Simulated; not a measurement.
**SnSO (1T monolayer (Janus)): band gap by G0W0 on PBE**

Aim: the quasiparticle gap of SnSO (1T monolayer (Janus)), starting from PBE.

Program: an electronic-structure code. Level of theory: PBE, then G0W0 on it, plane waves, PAW. Results are calculated unless marked as measured.

Most raw output is cut from this account.

In doubt: masses and optical values from hybrid runs of this build are listed as unsure (in some of the runs), which bears on the screening that GW takes from such a start.

## Step 1: The structure

The cell holds 3 atoms: 1 Sn, 1 O and 1 S. Cell: a = 3.463 Å, b = 3.463 Å, c = 28.200 Å, α = 90.0°, β = 90.0°, γ = 120.0°. Vacuum lies along c.

The structure was relaxed with PBE. The runs that relaxed it are not among those shown. The Coulomb interaction is cut off across the vacuum.

## Step 2: Bands along the symmetry lines

Levels along a band path and on the mesh show where this functional puts the band edges.

This step: DFT, PBE, plane waves, PAW; PAW set soft_1.

Contents of input.yaml:

```yaml
crystal:
  lattice:
    - [3.4627542036, 0.0, 0.0]
    - [-1.7313771018, 2.9988331074, 0.0]
    - [0.0, 0.0, 28.2]
  atoms:
    - { symbol: Sn, position: [0.0, 0.0, 0.5105366103] }
    - { symbol: O, position: [0.3333333333, 0.6666666667, 0.5439475184] }
    - { symbol: S, position: [0.6666666667, 0.3333333333, 0.4560524816] }
  periodic: [true, true, false]
kpoints:
  mp_grid: { grid: [6, 6, 1] }
  band_path:
    path:
      - [0, 0, 0]
      - [0.5, 0, 0]
      - [0.3333333333333, 0.3333333333333, 0]
      - [0, 0, 0]
    npoints: 10
hamiltonian:
  xc: pbe
  pseudopotentials: { kind: paw, paw: { folder: soft_1 } }
scf:
  occupations: { method: fermi_dirac, width: 0.02 }
  n_extra_bands: 5
output:
  eigenvalues: true
  write_density: true
  write_potential: true
  elf: true
  volumetric_format: npy
```

Launch:

```bash
> dft run input.yaml --threads 4 --pin off --max-ram 17510MiB --backend cpu --events-out ev --progress --plain --runs-dir out
```

Elapsed: 4.2 s, on 4 threads of Arm Neoverse V1, shared host; peak memory 0.48 GiB; 15 s of CPU time.

Numbers from this step:

| Item | Value |
| --- | --- |
| filled bands | 13 |
| gap | 0.8549 eV |
| valence top at | Γ |
| conduction bottom at | Γ |
| least direct gap | 0.8549 eV |
| cell height | 28.20 Å |
| thickness between outer atoms | 2.479 Å |
| ionisation potential (top face) | 6.432 eV |
| electron affinity (top face) | 5.577 eV |

Over mesh and path the gap is 0.855 eV, direct, at k = Γ. The program's warnings for this run: xc potential rough in thin density.

The electronic bands at the labelled points (eV, zero at the top of the highest nominally filled band):

```
  point  band 10  band 11  band 12  band 13  band 14  band 15  band 16  band 17
      Γ    -2.63    -1.60     0.00     0.00     0.85     4.60     5.95     6.15
halfway    -3.18    -2.17    -1.30    -0.40     2.22     4.51     6.53     7.10
      M    -3.68    -2.43    -1.17    -0.68     1.84     4.92     6.72     7.26
halfway    -4.12    -2.74    -1.29    -1.06     2.47     5.99     6.66     7.24
      K    -4.01    -3.63    -1.43    -1.00     2.94     6.04     6.93     7.15
halfway    -3.59    -2.06    -1.36    -0.86     2.49     5.04     6.52     7.50
      Γ    -2.63    -1.60     0.00     0.00     0.85     4.60     5.95     6.15
```

Electrostatic potential energy in the ca plane at fractional y = 0.000, with atoms of Sn within 0.2 Å of it. With pseudopotentials it is smooth inside the atoms' cores, unlike the true potential.

Values in eV, 5 rows by 16 columns, each cell a mean:
```
  0   0   0   0   0  -1 -11 -19 -20  -3   0   0   0   0   0   0
  0   0   0   0   0  -3  -7 -14  -8  -1   0   0   0   0   0   0
  0   0   0   0   0  -4  -7  -5  -4  -1   0   0   0   0   0   0
  0   0   0   0   0  -2  -7 -20 -12  -2   0   0   0   0   0   0
  0   0   0   0   0  -1 -13 -13 -20  -3   0   0   0   0   0   0
```
Columns run along c (16.0 Å, from fractional 0.24 to 0.81 of the cell; values clipped at the 3rd and 97th percentile), rows up along a (3.5 Å). Atoms in or near the plane, at fractional coordinates: Sn at (0.51, 0.00).

Valence density in the ca plane at fractional y = 0.000, with atoms of Sn within 0.2 Å of it. It is the smooth field of the valence electrons, not physical close to the nuclei.

Ten steps, logarithmic in the rise over the least value, from '0' (0 e/Å³) to '9' (11 e/Å³), each cell a mean:
```
00000000000000001237997410000000000000000000
00000000000000011224665310000000000000000000
00000000000000112222332211000000000000000000
00000000000000123322222221000000000000000000
00000000000000123332112221000000000000000000
00000000000000122322222211000000000000000000
00000000000000012223443210000000000000000000
00000000000000001236886310000000000000000000
00000000000000001147998520000000000000000000
```
Columns run along c (16.0 Å, from fractional 0.24 to 0.81 of the cell), rows up along a (3.5 Å). Atoms in or near the plane, at fractional coordinates: Sn at (0.51, 0.00).

## Step 3: One-shot GW

G0W0 replaces the xc potential by a self-energy built once from the orbitals of the start. Levels are corrected in the window of bands that the input names, at points of the mesh.

This step: G0W0 on PBE, plane waves, PAW; PAW set soft_1.

input.yaml, the sections that differ from step 2:

```yaml
kpoints:
  mp_grid: { grid: [6, 6, 1] }
scf:
  occupations: { method: fixed }
  convergence: { dr2_threshold: 1.0e-10 }
gw:
  n_empty_bands: 567
  ecut_chi: 90.0
  qp_bands: [v2, c2]
  qp_kpoints: band_edges
  screening: { model: contour_deformation }
# crystal, hamiltonian: as in step 2
# output: removed
```

It took 6.6 min on 4 threads; peak memory 5.7 GiB.

This step gave:

```
bands summed                                    : 580
plane waves in the screening matrix             : 589
q-points in the mesh                            : 36
G0W0 gap over the corrected points              : 2.422 eV
k of the valence top                            : 0, 0, 0
k of the conduction bottom                      : 0, 0, 0
starting gap on the mesh                        : 0.8549 eV
Z at the valence top                            : 0.7139
Z at the conduction bottom                      : 0.7532
least direct G0W0 gap over the corrected points : 2.422 eV
```

Over 5 of 7 irreducible mesh points the G0W0 gap is 2.422 eV, direct, at k = Γ. The PBE gap of this run on the mesh is 0.855 eV. The two states that bound the G0W0 gap lie that far apart at the start, so the correction of the gap is 2.422 − 0.855 = +1.567 eV. The program marks 19 of the 20 corrected levels as in doubt (energies apart, Σc rises), among them the valence top.

Labels follow the order of the start: v1 is the top filled band, c1 the lowest empty one; levels that stay degenerate share a row, the window can cut a multiplet, doubted levels are not marked in this list, bands outside the window were not corrected, and the list may be a part of the corrected levels. The levels before and after the correction (eV, zero at the valence-band top of each column):

```csv
,conduction bottom,valence top
Kohn-Sham,0.85,0.00
G0W0,2.42,0.00
```

```
             level  occupation  energy (eV)
Kohn-Sham  Γ v2-v1           2        0.000
Kohn-Sham     Γ c1           0        0.855
Kohn-Sham     Γ c2           0        4.604
     G0W0  Γ v2-v1           2        0.000
     G0W0     Γ c1           0        2.422
     G0W0     Γ c2           0        6.259
```

The parts of the quasiparticle energy for the two states that bound the G0W0 gap, in eV on the run's own scale (QP = start + Σx + Σc − Vxc, with Σc at the quasiparticle energy):

```csv
edge,k,band,start,Σx,Σc,Vxc,Z,QP
valence top,Γ,12,−6.377,−18.764,1.581,−16.212,0.714,−7.347
conduction bottom,Γ,14,−5.522,−10.682,−2.859,−14.137,0.753,−4.926
```

## Step 4: Spin-orbit coupling

This run has two-component orbitals with spin-orbit coupling.

This step: DFT, PBE with spin-orbit coupling, plane waves, PAW; PAW set soft_1.

Contents of input.yaml:

```yaml
crystal:
  lattice:
    - [3.4627542036, 0.0, 0.0]
    - [-1.7313771018, 2.9988331074, 0.0]
    - [0.0, 0.0, 28.2]
  atoms:
    - { symbol: Sn, position: [0.0, 0.0, 0.5105366103] }
    - { symbol: O, position: [0.3333333333, 0.6666666667, 0.5439475184] }
    - { symbol: S, position: [0.6666666667, 0.3333333333, 0.4560524816] }
  periodic: [true, true, false]
kpoints:
  mp_grid: { grid: [9, 9, 1] }
  band_path:
    path:
      - [0, 0, 0]
      - [0.5, 0, 0]
      - [0.3333333333333, 0.3333333333333, 0]
      - [0, 0, 0]
    npoints: 10
hamiltonian:
  xc: pbe
  pseudopotentials: { kind: paw_fr, paw: { folder: soft_1 } }
scf:
  occupations: { method: fermi_dirac, width: 0.02 }
  n_extra_bands: 10
magnetization:
  noncollinear: true
  spin_orbit: true
output:
  eigenvalues: true
```

Run time: 26 s. Hardware: 4 threads; peak memory 1.1 GiB.

Numbers from this step:

| Property | Result |
| --- | --- |
| filled bands | 26 |
| gap | 0.8204 eV |
| valence top at | Γ |
| conduction bottom at | Γ |
| least direct gap | 0.8204 eV |
| cell height | 28.20 Å |
| thickness between outer atoms | 2.479 Å |
| ionisation potential (top face) | 6.400 eV |
| electron affinity (top face) | 5.579 eV |

Over mesh and path the gap is 0.820 eV, direct, at k = Γ. PBE+SOC against PBE: 0.820 − 0.855 = −0.035 eV. The runs also differ in mesh (6×6×1 and 9×9×1), so how much of this comes from spin-orbit coupling alone is not known.

## Step 5: Side by side

Each gap is the least one over the points named; times are wall times on shared hosts, not benchmarks. A G0W0 time includes the run's own self-consistent start. Rows marked * are further runs, not shown as steps, whose inputs differ from the G0W0 step on the same start in the columns given; solver thresholds can differ too. Rows marked ? have an edge level that the program doubts.

| level | mesh | files, cutoff | bands summed, screening | points | gap (eV) | valence top | conduction bottom | least direct gap (eV) | time |
| --- | --- | --- | --- | --- | --- | --- | --- | --- | --- |
| PBE | 6×6×1 | soft_1 PAW, 420 eV | - | mesh and path | 0.855 | Γ | Γ | 0.855 | 4.2 s |
| PBE+SOC | 9×9×1 | soft_1 PAW, 420 eV | - | mesh and path | 0.820 | Γ | Γ | 0.820 | 26 s |
| G0W0@PBE*? | 6×6×1 | soft_1 PAW, 420 eV | 106, 27 eV | 5 of 7 irreducible mesh points | 2.265 | Γ | Γ | 2.265 | 18 s |
| G0W0@PBE*? | 6×6×1 | soft_1 PAW, 420 eV | 276, 54 eV | 5 of 7 irreducible mesh points | 2.323 | Γ | Γ | 2.323 | 76 s |
| G0W0@PBE? | 6×6×1 | soft_1 PAW, 420 eV | 580, 90 eV | 5 of 7 irreducible mesh points | 2.422 | Γ | Γ | 2.422 | 6.6 min |
| G0W0@PBE* | 9×9×1 | soft_1 PAW, 420 eV | 276, 54 eV | 8 of 12 irreducible mesh points | 2.297 | Γ | Γ | 2.297 | 4.3 min |
| G0W0@PBE* | 3×3×1 | soft_1 PAW, 420 eV | 276, 54 eV | 2 of 3 irreducible mesh points | 1.547 | Γ | Γ | 1.547 | 21 s |

## Step 6: Results

```yaml
pbe_gap_over_mesh_and_path: 0.855 eV, direct, at k = Γ
g0w0_pbe_gap_over_5_of_7_irreducible_mesh_points: 2.422 eV, direct, at k = Γ
pbe_soc_gap_over_mesh_and_path: 0.820 eV
gw_settings: 6×6×1 mesh, 567 empty bands, screening to 90 eV, PAW set soft_1 files
known_limits: finite bands, screening cutoff and k mesh; no spin-orbit coupling in G0W0; screening cutoff under 40 eV in some runs; crude mesh
```

**Reading.** Over 5 of 7 irreducible mesh points the G0W0 gap is 2.422 eV, direct, at k = Γ. The PBE gap of this run on the mesh is 0.855 eV. The two states that bound the G0W0 gap lie that far apart at the start, so the correction of the gap is 2.422 − 0.855 = +1.567 eV. The valence state moves by −7.347 − (−6.377) = −0.970 eV and the conduction state by −4.926 − (−5.522) = +0.596 eV, on the run's own scale; how far single levels stand from their limit in bands is not shown. Both edges that PBE shows over mesh and path lie at k points where levels were corrected. Levels at other points were not corrected, so a lower G0W0 gap elsewhere in the zone is not ruled out. From 106 bands and 27 eV to 580 bands and 90 eV the gap moves by 2.422 − 2.265 = +0.157 eV (rung by rung 2.265, 2.323, 2.422 eV); bands and screening cutoff rise together, so their parts are not told apart. An edge row is in doubt in the runs with 106, 276 and 580 bands, so no limit is drawn and it is not known. With the 9×9×1 mesh in place of the 6×6×1 mesh and all else as in the G0W0@PBE row with 276 bands, the gap differs by 2.297 − 2.323 = −0.026 eV, and that of the start by 0.859 − 0.855 = +0.004 eV. The program doubts an edge level of G0W0@PBE with 276 bands (6×6×1, soft_1 PAW). With the 3×3×1 mesh in place of the 6×6×1 mesh and all else as in the G0W0@PBE row with 276 bands, the gap differs by 1.547 − 2.323 = −0.776 eV, and that of the start by 0.829 − 0.855 = −0.026 eV. The program doubts an edge level of G0W0@PBE with 276 bands (6×6×1, soft_1 PAW). G0W0 on other starts in this series, not shown as steps and not all at these settings: 2.787 eV on HSE06 (6×6×1, soft_1 PAW, 276 bands, 54 eV). PBE+SOC against PBE: 0.820 − 0.855 = −0.035 eV. The runs also differ in mesh (6×6×1 and 9×9×1), so how much of this comes from spin-orbit coupling alone is not known. What spin-orbit coupling does to the G0W0 levels was not computed, so no sum with the G0W0 gap is formed. For the G0W0 step: the program marks 19 of the 20 corrected levels as in doubt (energies apart, Σc rises), among them the valence top. The G0W0 runs are scalar-relativistic. G0W0 is shown with one set of atomic data (soft_1 PAW), so the error from the files is not known here. A screening cutoff under 40 eV is crude: G0W0@PBE with 106 bands at 27 eV. The 3×3×1 mesh is crude for this cell: the images of its supercell lie only 10 Å apart. Failed or unusable runs on PBE in this series, left out of the table: G0W0@PBE (6×6×1 mesh, soft_1 PAW files, 420 eV, 1043 empty bands) reached its time limit after 25 min.

[Paths, hosts, dates, memory and timing lines, banners, echoed tables and standing remarks are left out of the program output.]

[Logs are printed without paths, hosts, clocks, repeated set-up lines and the standing remarks that a program may print on its own settings, such as how far it seeks lower states.]

[Runs of the session that timed out or met a known fault of the program may be left out.]

[Cells called generated may have been cut or substituted from an entry of the Crystallography Open Database or the Materials Project.]

[Hosts, paths, dates, database ids (printed as entryN), source tags and the programs' standing remarks are cut or masked in the printed files.]
